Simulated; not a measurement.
# Simulated STM of V monolayer on Au(111), started ferromagnetic, part 2 of 5

Wanted: filled- and empty-state images of V monolayer on Au(111), started ferromagnetic.

Plane-wave DFT, PBE, built-in PAW (the session's first sound run).

So far, work function, upper face (eV): step 2 (relaxing the slab) 4.50.

In doubt: warnings of the run leave room for a lower electronic state, so energies may not be the lowest and differences between runs may mislead.

## 3. Images and spectra

This step: plane-wave DFT, PBE, built-in PAW; Tersoff-Hamann images.

In the Tersoff-Hamann model the current follows the density of the states between the Fermi level and the bias, at the tip's place. That density is a faint tail, so the mesh is dense, empty bands are added and converged tightly, and narrow windows give the spectrum.

The input, input.yaml:

```yaml
crystal:
  lattice:
    - [5.7699913345, 0.0, 0.0]
    - [1.4424978336, 2.4984795376, 0.0]
    - [0.0, 0.0, 26.4223563932]
  atoms:
    - { symbol: Au, position: [0.33333333, 0.66666667, 0.3216972731] }
    - { symbol: Au, position: [0.83333333, 0.66666667, 0.3216972731] }
    - { symbol: Au, position: [0.0, 0.0, 0.4108486365] }
    - { symbol: Au, position: [0.5, 0.0, 0.4108486365] }
    - { symbol: Au, position: [0.1662268235, 0.3341096264, 0.5046651208] }
    - { symbol: Au, position: [0.6662268235, 0.3341096264, 0.5046651208] }
    - { symbol: Au, position: [0.3309291792, 0.6713415953, 0.5994050594] }
    - { symbol: Au, position: [0.8309291792, 0.6713415953, 0.5994050594] }
    - { symbol: V, position: [-0.0027962134, 0.0051440215, 0.6819157329], spin: 3.0 }
    - { symbol: V, position: [0.4972037866, 0.0051440215, 0.6819157329], spin: 3.0 }
magnetization:
  spin_polarized: true
kpoints:
  mp_grid: { grid: [12, 24, 1] }
hamiltonian:
  xc: pbe
scf:
  occupations: { method: fermi_dirac, width: 0.05 }
  convergence: { dr2_threshold: 1.0e-09 }
  n_extra_bands: 22
efield:
  axis: 3
  dipole_correction: true
  ramp_position: 0.97
  ramp_width: 0.06
output:
  band_densities:
    - { e_range: [-0.1, 0] }
    - { e_range: [-0.5, 0] }
    - { e_range: [-1.0, 0] }
    - { e_range: [0, 0.1] }
    - { e_range: [0, 0.5] }
    - { e_range: [0, 1.0] }
    - { e_range: [-2.0, -1.8] }
    - { e_range: [-1.8, -1.6] }
    - { e_range: [-1.6, -1.4] }
    - { e_range: [-1.4, -1.2] }
    - { e_range: [-1.2, -1.0] }
    - { e_range: [-1.0, -0.8] }
    - { e_range: [-0.8, -0.6] }
    - { e_range: [-0.6, -0.4] }
    - { e_range: [-0.4, -0.2] }
    - { e_range: [-0.2, 0.0] }
    - { e_range: [0.0, 0.2] }
    - { e_range: [0.2, 0.4] }
    - { e_range: [0.4, 0.6] }
    - { e_range: [0.6, 0.8] }
    - { e_range: [0.8, 1.0] }
    - { e_range: [1.0, 1.2] }
    - { e_range: [1.2, 1.4] }
    - { e_range: [1.4, 1.6] }
    - { e_range: [1.6, 1.8] }
    - { e_range: [1.8, 2.0] }
  band_residual_tolerance: 0.0001
  dos: { projected: true, e_range: [-5, 4] }
  write_potential: true
  write_density: true
  volumetric_format: npy
```

Command:

```
$ dft run input.yaml --threads 4 --pin off --max-ram 12288MiB --backend cpu --events-out ev --progress --plain --runs-dir out
```

Numbers of over 12 decimals in the logs are rounded to 6 here.

Log:

```text
[...]
Crystal: 10 atoms, lattice volume = 380.910 Å³
Basis set: ecut = 420 eV, 7461 PW (Γ)
Bands: 111, of which v1, the nominal top of the filled ones, is band 89 counted from 1 (88 counted from 0)
Symmetry: 2 space group operations
k-points: 146 of 288 (time reversal used)
[...]
Starting moments: Σ|m| = 6 μB on 2 of 10 sites
[...]
SCF iter   1: F=—  HF=-111021.976623 eV  |F-HF|=—  |Δ(HF+E_count)|=         —  Δρ=6.20e-2 (↑5.15e-2 ↓6.20e-2)  dr2=1.07e2  dr2_m=8.11e0  M=1.180 μB ∫|m|=1.269 μB  β_m=0.37  ethr=3.10e-3  p=-0.000 e·Å  D=-3.20e-7 V/Å  ΔV_dip=0.00 eV  dr2_dipole=4.01e1  V_vac-E_F(+/−)=4.92/4.92 eV  ⟨swp⟩=6.7  Hψ=127431  notcnv=0  defer=746
[...]
SCF iter  25: F=-111015.714803 eV  HF=-111015.714803 eV  |F-HF|=0.00e0  |Δ(HF+E_count)|=  4.51e-10  Δρ=6.47e-8 (↑6.47e-8 ↓4.42e-8)  dr2=1.10e-10  dr2_m=5.24e-12  M=3.503 μB ∫|m|=3.620 μB  ethr=1.00e-12  p=0.054 e·Å  D=2.56e-2 V/Å  ΔV_dip=-0.68 eV  dr2_dipole=3.91e-11  V_vac-E_F(+/−)=4.48/5.15 eV  ⟨swp⟩=16.7  Hψ=140134  notcnv=0
SCF 1 converged in 25 iterations: F = -111015.714803 eV  dr2 = 1.10e-10
[...]
SCF iter   1: F=—  HF=-111015.714803 eV  |F-HF|=—  |Δ(HF+E_count)|=         —  Δρ=6.58e-8 (↑6.58e-8 ↓4.56e-8)  dr2=1.10e-10  dr2_m=5.36e-12  M=3.503 μB ∫|m|=3.620 μB  ethr=1.00e-12  p=0.054 e·Å  D=2.56e-2 V/Å  ΔV_dip=-0.68 eV  dr2_dipole=3.95e-11  V_vac-E_F(+/−)=4.48/5.15 eV  ⟨swp⟩=1.0  Hψ=123383  notcnv=0
efield: sawtooth ramp at fractional position 0.9700 (kept from the solve that this one continues, or follows in the run), width 0.0600; the density the first Hamiltonian is built on has a dipole p = 0.054 e·Å; the dipole correction subtracts the counter field D = 2.56e-2 V/Å, which shifts the + side's vacuum level by -0.68 eV against the − side's; the planar-averaged density in the ramp window peaks in size at 7.1e-6 e/Å³
[...]
SCF iter   2: F=—  HF=-111015.714803 eV  |F-HF|=—  |Δ(HF+E_count)|=   1.47e-8  Δρ=2.55e-6 (↑2.55e-6 ↓1.43e-6)  dr2=1.06e-6  dr2_m=1.71e-9  M=3.503 μB ∫|m|=3.620 μB  β_m=0.30  ethr=1.00e-12  p=0.054 e·Å  D=2.56e-2 V/Å  ΔV_dip=-0.68 eV  dr2_dipole=6.07e-7  V_vac-E_F(+/−)=4.48/5.15 eV  ⟨swp⟩=4.0  Hψ=64669  notcnv=0
[...]
SCF iter   4: F=-111015.714803 eV  HF=-111015.714803 eV  |F-HF|=6.84e-9  |Δ(HF+E_count)|=   1.47e-8  Δρ=2.31e-7 (↑1.90e-7 ↓2.31e-7)  dr2=6.31e-10  dr2_m=1.35e-10  M=3.503 μB ∫|m|=3.620 μB  ethr=1.00e-12  p=0.054 e·Å  D=2.56e-2 V/Å  ΔV_dip=-0.68 eV  dr2_dipole=3.11e-10  V_vac-E_F(+/−)=4.48/5.15 eV  ⟨swp⟩=1.2  Hψ=74264  notcnv=0
SCF 2 converged in 4 iterations: F = -111015.714803 eV  dr2 = 6.31e-10
WARN: the run takes no state from an SCF towards the filling of the open d shells in which the orbitals that avoid the neighbouring atoms hold both spins ahead of the others, with the run's symmetry operations kept: the memory left no room for the minimisation of its SCF, so that no field was tried
at 3 of the mixer's solves, the last at iteration 11, it left a direction of its history that read negative out of its fit and stepped the other way along it
[...]
NSCF: frozen V_eff on 28 k-points
[...]
SCF converged after 25 iterations
Magnetization: 3.5029 μB (90.7515 up, 87.2485 down)
Absolute magnetization: 3.6247 μB (∫|ρ↑−ρ↓|, with the PAW one-centre terms)
[...]
Per-site moments (μB) at R_I (Å): [(-0.00451896, 1.190061), (-0.00451896, 1.190061), (-0.00326243, 1.190061), (-0.00326243, 1.190061), (0.00267241, 1.190061), (0.00267241, 1.190061), (0.016712, 1.131443), (0.016712, 1.131443), (1.373231, 1.131443), (1.373231, 1.131443)]
Free energy (F): -111015.714803 eV
[...]
Internal energy: -111015.651985 eV  (E = F + TS)
E sigma→0 (E₀):  -111015.683394 eV
Entropy (-TS):   -0.062818 eV (-6.282 meV/atom)
Fermi energy:    5.925986 eV
Dipole field:    D = 0.025613 V/Å  (p = 0.053916 e·Å, saw-weighted, corrected)
Work function:   Φ+ = 4.4775 eV   Φ− = 5.1542 eV
[...]
--- Band table (eV; the first three rows and the last of 292) ---
  k-point 0 ↑: bands = [... 85 lower, 4.4475, 4.6469, 5.0737, 5.3571, 5.6514, 5.6519, 5.7436, 6.1196, ... 18 higher]
  k-point 1 ↑: bands = [... 85 lower, 4.3708, 4.6996, 5.0995, 5.3858, 5.6257, 5.6782, 5.8576, 6.0968, ... 18 higher]
  k-point 2 ↑: bands = [... 85 lower, 4.5539, 4.7614, 5.1275, 5.4522, 5.5645, 5.7567, 6.0311, 6.1451, ... 18 higher]
  k-point 145 ↓: bands = [... 85 lower, 5.9518, 6.0319, 6.0319, 6.5674, 6.5674, 7.0945, 7.0945, 7.4412, ... 18 higher]
--- Band densities, each state counted as filled ---
  window                                       electrons  max residual (eV)  cut levels
  e_range: [-0.1, 0]                 0.368056 + 0.208333             2.6e-6           1
  e_range: [-0.5, 0]                 2.072917 + 1.406250             2.6e-6           1
  e_range: [-1, 0]                   4.440972 + 2.958333             2.6e-6           1
  e_range: [0, 0.1]                  0.361111 + 0.531250             2.3e-6           1
  e_range: [0, 0.5]                  2.315972 + 2.361111             1.3e-5           1
  e_range: [0, 1]                    4.447917 + 4.239583             4.7e-5           2
  e_range: [-2, -1.8]                1.826389 + 1.343750             2.0e-6           0
  e_range: [-1.8, -1.6]              0.951389 + 0.697917             2.4e-6           0
  e_range: [-1.6, -1.4]              0.496528 + 0.239583             1.8e-6           0
  e_range: [-1.4, -1.2]              0.899306 + 0.541667             1.9e-6           0
  e_range: [-1.2, -1]                0.729167 + 0.451389             2.3e-6           0
  e_range: [-1, -0.8]                1.184028 + 0.541667             2.3e-6           0
  e_range: [-0.8, -0.6]              0.861111 + 0.677083             2.6e-6           0
  e_range: [-0.6, -0.4]              0.885417 + 0.708333             2.2e-6           0
  e_range: [-0.4, -0.2]              0.763889 + 0.500000             2.6e-6           0
  e_range: [-0.2, 0]                 0.746528 + 0.531250             2.6e-6           1
  e_range: [0, 0.2]                  0.934028 + 0.850694             7.3e-6           1
  e_range: [0.2, 0.4]                0.881944 + 0.923611             1.0e-5           0
  e_range: [0.4, 0.6]                0.770833 + 0.909722             3.2e-5           0
  e_range: [0.6, 0.8]                0.843750 + 0.840278             4.7e-5           0
  e_range: [0.8, 1]                  1.017361 + 0.715278             3.3e-5           1
  e_range: [1, 1.2]                  0.489583 + 0.677083             4.8e-5           1
  e_range: [1.2, 1.4]                0.395833 + 0.770833             2.3e-5           0
  e_range: [1.4, 1.6]                0.718750 + 0.854167             2.7e-5           0
  e_range: [1.6, 1.8]                0.427083 + 1.350694             1.9e-5           0
  e_range: [1.8, 2]                  0.427083 + 0.687500             1.1e-5           0
```

Elapsed: 12 min, on 4 threads of Intel Xeon Platinum 8375C at 2.90GHz (Ice Lake), shared host; peak memory 10 GiB; 49 min of CPU time.

Numbers from this step:

```
energy at zero smearing        : -111015.6834 eV
total moment                   : 3.503 μB
work function, upper face      : 4.477 eV
work function, lower face      : 5.154 eV
dipole along the normal        : 0.05392 e·Å
decay constant at -0.1 V       : 1.140 Å⁻¹
decay constant at -0.5 V       : 1.204 Å⁻¹
decay constant at -1 V         : 1.173 Å⁻¹
decay constant at +0.1 V       : 1.300 Å⁻¹
decay constant at +0.5 V       : 1.062 Å⁻¹
decay constant at +1 V         : 1.055 Å⁻¹
step between the vacuum levels : -0.6767 eV
```

Tip height over the top atom over a1 and a2. Constant current at the density 3.742e-05 e/Å^3, sample bias +0.1 V.

Ten even steps from '_' (2.970 Å) to '@' (3.022 Å):
```
____::==##%%##**--..____::==##%%##**--..
____::==##%%%%##==::____::==##%%%%##==::
..__::==**%%@@%%++--..__::==**%%@@%%++--
::..::==**%%@@%%**==::..::==**%%@@%%**==
--::::==**%%@@@@##++--::::==**%%@@@@##++
==----==**%%@@@@%%**==----==**%%@@@@%%**
++====++**%%@@@@@@##++====++**%%@@@@@@##
**++==++**%%@@@@@@%%**++==++**%%@@@@@@%%
##++++++**##@@@@@@%%##++++++**##@@@@@@%%
##**++****##%%%%%%%%##**++****##%%%%%%%%
##********####%%######********####%%####
**********######**************######****
++**************++++++**************++++
++++****##****++====++++****##****++====
--==++**##**++==------==++**##**++==----
::--++**##**++==--::::--++**##**++==--::
..::==**####++==::....::==**####++==::..
__..==++####**==::____..==++####**==::__
__..--++####**==::____..--++####**==::__
____::++##%%##++::______::++##%%##++::__
```
Columns: a1 from 0 to 0.95; rows upwards: a2 from 0 to 0.95.

Tip height over the top atom over a1 and a2. Constant current at the density 3.843e-05 e/Å^3, sample bias +0.1 V, tip polarisation 0.4 along the up spin.

Ten even steps from '0' (2.985 Å) to '9' (3.022 Å):
```
98742224689874222468
88742123578874212357
77642112467764211246
66642101246664210124
55542100135554210013
34432100123443210012
23332100012333210001
12221100011222110001
11221110011122111001
11111111111111111111
11112222221111222222
22112233332211223333
32212344443221234444
43222345654322234565
64322346776432234677
75422356887542235688
87532357898753235789
98542346899854234689
98642246899864224689
98742235799874223579
```
Columns: a1 from 0 to 0.95; rows upwards: a2 from 0 to 0.95.

Tip height over the top atom over a1 and a2. Constant current at the density 3.181e-04 e/Å^3, sample bias -0.5 V, tip polarisation 0.4 along the up spin.

Ten even steps from '0' (2.957 Å) to '9' (3.041 Å):
```
99753234789975323478
99853223589985322358
89753112478975311247
78753101367875310136
67753100246775310024
56653100135665310013
46653100124665310012
45553200024555320002
34554210123455421012
34554321123455432112
34444332223444433222
44444443334444444333
44444444444444444444
55544555665554455566
66544556776654455677
76544557787654455778
87654457888765445788
98654456899865445689
99754346899975434689
99753335799975333579
```
Columns: a1 from 0 to 0.95; rows upwards: a2 from 0 to 0.95.

Tip height over the top atom over a1 and a2. Constant current at the density 1.371e-03 e/Å^3, sample bias -1 V, tip polarisation 0.4 along the up spin.

Ten even steps from '_' (2.993 Å) to '@' (3.007 Å):
```
@@@@##++--::::==##@@@@@@##++--::::==##@@
@@@@##++--::::--++##@@@@##++--::::--++##
%%@@##++--....::==##%%@@##++--....::==##
##%%##++::..__..--++##%%##++::..__..--++
**####++--..____::==**####++--..____::==
++####++--..____..--++####++--..____..--
++****++--..______::++****++--..______::
==++++++--::______::==++++++--::______::
--++++++==::..____::--++++++==::..____::
--==++++==--::....::--==++++==--::....::
--==++++++--::::::::--==++++++--::::::::
====++++++==--------====++++++==--------
++++++++++++++++++++++++++++++++++++++++
++++++++++++++++++++++++++++++++++++++++
****++++++++++**####****++++++++++**####
####++++++++++####%%####++++++++++####%%
%%##**++==++++##%%@@%%##**++==++++##%%@@
@@%%##++====++##%%@@@@%%##++====++##%%@@
@@@@##++==--++**%%@@@@@@##++==--++**%%@@
@@@@##++--::--++##@@@@@@##++--::--++##@@
```
Columns: a1 from 0 to 0.95; rows upwards: a2 from 0 to 0.95.

Density over a1 and a2. Constant height 5 Å over the top atom, sample bias +0.5 V, tip polarisation 0.4 along the up spin.

Ten even steps from '_' (6.91 × 1e-6 e/Å³) to '@' (6.95 × 1e-6 e/Å³):
```
@@@@@@##==----**%%@@@@@@@@##==----**%%@@
@@@@@@##++----++##@@@@@@@@##++----++##@@
@@@@%%##++--::==**%%@@@@%%##++--::==**%%
@@@@%%##++--::--++##@@@@%%##++--::--++##
%%@@%%**++--..::==**%%@@%%**++--..::==**
**%%##**==--....--++**%%##**==--....--++
++****++==--....::==++****++==--....::==
--==++==----::..::----==++==----::..::--
------------::::::--------------::::::--
--::::::::------------::::::::----------
--::......----======--::......----======
==::______::==++++++==::______::==++++++
++--..____::==******++--..____::==******
##==::____::==**%%%%##==::____::==**%%%%
%%**--____..==##%%@@%%**--____..==##%%@@
@@##++::__..==##@@@@@@##++::__..==##@@@@
@@%%**--..::==##@@@@@@%%**--..::==##@@@@
@@@@##==::::==##@@@@@@@@##==::::==##@@@@
@@@@%%**--::==**@@@@@@@@%%**--::==**@@@@
@@@@@@**==--==**%%@@@@@@@@**==--==**%%@@
```
Columns: a1 from 0 to 0.95; rows upwards: a2 from 0 to 0.95.

The local density of states 4 A over the top atom by energy, zero at the Fermi level; values in e/(Å³ eV):

```csv
energy (eV),mean over the cell,over the first top atom,over the second top atom,over V (atom 9),over Au (atom 7)
-1.90,1.6e-5,1.6e-5,1.6e-5,1.6e-5,1.7e-5
-1.70,1.4e-5,1.3e-5,1.3e-5,1.3e-5,1.5e-5
-1.50,1.3e-5,1.2e-5,1.2e-5,1.2e-5,1.4e-5
-1.30,1.4e-5,1.2e-5,1.2e-5,1.2e-5,1.5e-5
-1.10,2.5e-5,2.2e-5,2.2e-5,2.2e-5,2.7e-5
-0.90,1.4e-4,1.4e-4,1.4e-4,1.4e-4,1.4e-4
-0.70,2.6e-4,2.6e-4,2.6e-4,2.6e-4,2.6e-4
-0.50,5.9e-5,5.8e-5,5.8e-5,5.8e-5,5.8e-5
-0.30,4.7e-5,4.8e-5,4.8e-5,4.8e-5,4.6e-5
-0.10,4.2e-5,4.3e-5,4.3e-5,4.3e-5,4.2e-5
-0.05,4.7e-5,4.7e-5,4.7e-5,4.7e-5,4.6e-5
0.05,2.8e-5,2.7e-5,2.7e-5,2.7e-5,2.9e-5
0.10,4.2e-5,4.2e-5,4.2e-5,4.2e-5,4.2e-5
0.30,8.2e-5,8.1e-5,8.1e-5,8.1e-5,8.2e-5
0.50,4.6e-4,4.6e-4,4.6e-4,4.6e-4,4.6e-4
0.70,1.1e-4,1.1e-4,1.1e-4,1.1e-4,1.1e-4
0.90,7.4e-5,7.6e-5,7.6e-5,7.6e-5,7.4e-5
1.10,1.1e-4,1.1e-4,1.1e-4,1.1e-4,1.1e-4
1.30,1.3e-4,1.3e-4,1.3e-4,1.3e-4,1.3e-4
1.50,1.2e-4,1.3e-4,1.3e-4,1.3e-4,1.2e-4
1.70,1.1e-4,1.2e-4,1.2e-4,1.2e-4,1.1e-4
1.90,2.0e-4,2.1e-4,2.1e-4,2.1e-4,2.0e-4
```

The spin polarisation of the vacuum states at 4 A by energy, zero at the Fermi level:

```csv
energy (eV),mean over the cell,over the first top atom,over the second top atom,over V (atom 9),over Au (atom 7)
-1.90,0.625,0.613,0.613,0.613,0.631
-1.70,0.385,0.352,0.352,0.352,0.403
-1.50,-0.226,-0.290,-0.290,-0.290,-0.197
-1.30,-0.181,-0.334,-0.334,-0.334,-0.122
-1.10,-0.349,-0.521,-0.521,-0.521,-0.271
-0.90,0.682,0.684,0.684,0.684,0.684
-0.70,0.826,0.837,0.837,0.837,0.823
-0.50,0.378,0.428,0.428,0.428,0.346
-0.30,0.370,0.445,0.445,0.445,0.339
-0.10,0.510,0.593,0.593,0.593,0.459
-0.05,0.666,0.734,0.734,0.734,0.619
0.05,0.171,0.353,0.353,0.353,0.0606
0.10,0.0870,0.241,0.241,0.241,-0.00625
0.30,-0.489,-0.343,-0.343,-0.343,-0.576
0.50,-0.962,-0.957,-0.957,-0.957,-0.963
0.70,-0.740,-0.723,-0.723,-0.723,-0.731
0.90,-0.566,-0.534,-0.534,-0.534,-0.577
1.10,0.323,0.326,0.326,0.326,0.330
1.30,0.626,0.610,0.610,0.610,0.651
1.50,0.537,0.521,0.521,0.521,0.525
1.70,0.428,0.361,0.361,0.361,0.442
1.90,0.604,0.587,0.587,0.587,0.609
```

States from 0 to 0.5 eV. Table of planar mean of the window's density by height over the top atom:

```csv
height over the top atom (Å),planar mean of the window's density (e/Å³)
1.50,0.0155
1.75,0.00967
2.00,0.00586
2.25,0.00351
2.50,0.00209
2.75,0.00124
3.00,7.4e-4
3.25,4.4e-4
3.50,2.6e-4
3.75,1.5e-4
4.00,8.9e-5
4.25,5.2e-5
4.50,3.1e-5
4.75,1.8e-5
5.00,1.1e-5
5.25,6.2e-6
5.50,3.6e-6
5.75,2.1e-6
6.00,1.2e-6
6.25,7.2e-7
6.50,4.2e-7
6.75,2.5e-7
```

Projected DOS per atom over height of the atomic layer and energy from the Fermi level. Layers: Au2 Au2 Au2 Au2 V2 from below.

Ten even steps from '_' (0.13 states/eV) to '@' (3.17 states/eV), each cell a mean:
```
__________
__________
________::
________::
________==
________##
________++
________##
________@@
________##
________**
________##
______..++
..______::
%%%%++..::
%%##**::__
**==++::__
%%==@@==__
##==**##__
%%******__
%%%%##@@__
==****##__
```
Columns: height of the atomic layer (Å) from 8.5 to 18.0 (not evenly spaced); rows upwards: energy from the Fermi level (eV) from -4.97 to 3.92.

Site moment by atom:

```csv
atom,site moment (μB)
Au1,0.00
Au2,0.00
Au3,0.00
Au4,0.00
Au5,0.00
Au6,0.00
Au7,0.02
Au8,0.02
V9,1.37
V10,1.37
```

(Part 2 of 5 ends here.)

[Logs are printed without paths, hosts, clocks, repeated set-up lines and the standing remarks that a program may print on its own settings, such as how far it seeks lower states.]

[Hosts, paths, dates, database ids (printed as entryN), source tags and the programs' standing remarks are cut or masked in the printed files.]
